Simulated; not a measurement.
Computed results, one entry a study.

```json
{"subject": "Lattice dynamics of CdC2 (built on the sites of a database entry of MgC2)", "lattice_ang": [[3.9651, 0.0, 0.0], [0.0, 3.9651, 0.0], [0.0, 0.0, 5.9125]], "atoms": [["Cd", 0.5, 0.5, 0.0], ["Cd", 0.0, 0.0, 0.5], ["C", 0.8885, 0.8885, 0.0], ["C", 0.6115, 0.3885, 0.5], ["C", 0.1115, 0.1115, 0.0], ["C", 0.3885, 0.6115, 0.5]], "method": "DFT PBE, scalar-relativistic, plane waves, norm-conserving pseudopotentials", "program": "unnamed code", "settings_of_one_run": "cutoff 1115.67 eV, 8×8×4 k-mesh, 2×2×2 q-mesh, fixed occupations", "cost": "5 runs, 4.8 min in all on 8 threads of Intel Xeon 6975P-C (Granite Rapids), shared host (the runs of this entry)", "notes": "The structure was built from a prototype and need not be the compound’s stable phase. The program’s warnings: phonon interpolation lacks quadrupole term and vibrations at or below zero. The program warns that the interpolation holds no quadrupole term, so branches close to Γ can be off in this crystal. The starting cell was built on a prototype and not taken from a measurement, so the phase need not exist. The q mesh stands for a supercell only 7.9 Å across, so branches between the solved wavevectors are rough. These are harmonic frequencies at zero temperature: anharmonic shifts, linewidths and thermal expansion are left out.", "results": {"space_group_after_relaxation_within_0p01_a": "P4_2/mnm", "volume_per_atom": "15.5 Å³", "gap_on_the_k_mesh": "3.10 eV", "highest_optical_mode_at_the_zone_centre_no_lo_to_term": "1948 cm⁻¹", "top_of_the_zone_centre_spectrum_with_the_field": "1948 cm⁻¹", "lowest_optical_zone_centre_mode": "-79.6 cm⁻¹", "mean_high_frequency_dielectric_constant": "4.82", "largest_born_charge_third_of_the_trace": "2.37 e", "lowest_mode_on_the_q_mesh_acoustic_modes_at_gamma_apart": "-82.7 cm⁻¹", "highest_frequency_on_the_path_or_at_a_solved_wavevector": "1950 cm⁻¹", "imaginary_modes_on_the_2x2x2_q_mesh": "yes"}}
```

[Logs are printed without paths, hosts, clocks, repeated set-up lines and the standing remarks that a program may print on its own settings, such as how far it seeks lower states.]

[Hosts, paths, dates, database ids (printed as entryN), source tags and the programs' standing remarks are cut or masked in the printed files.]
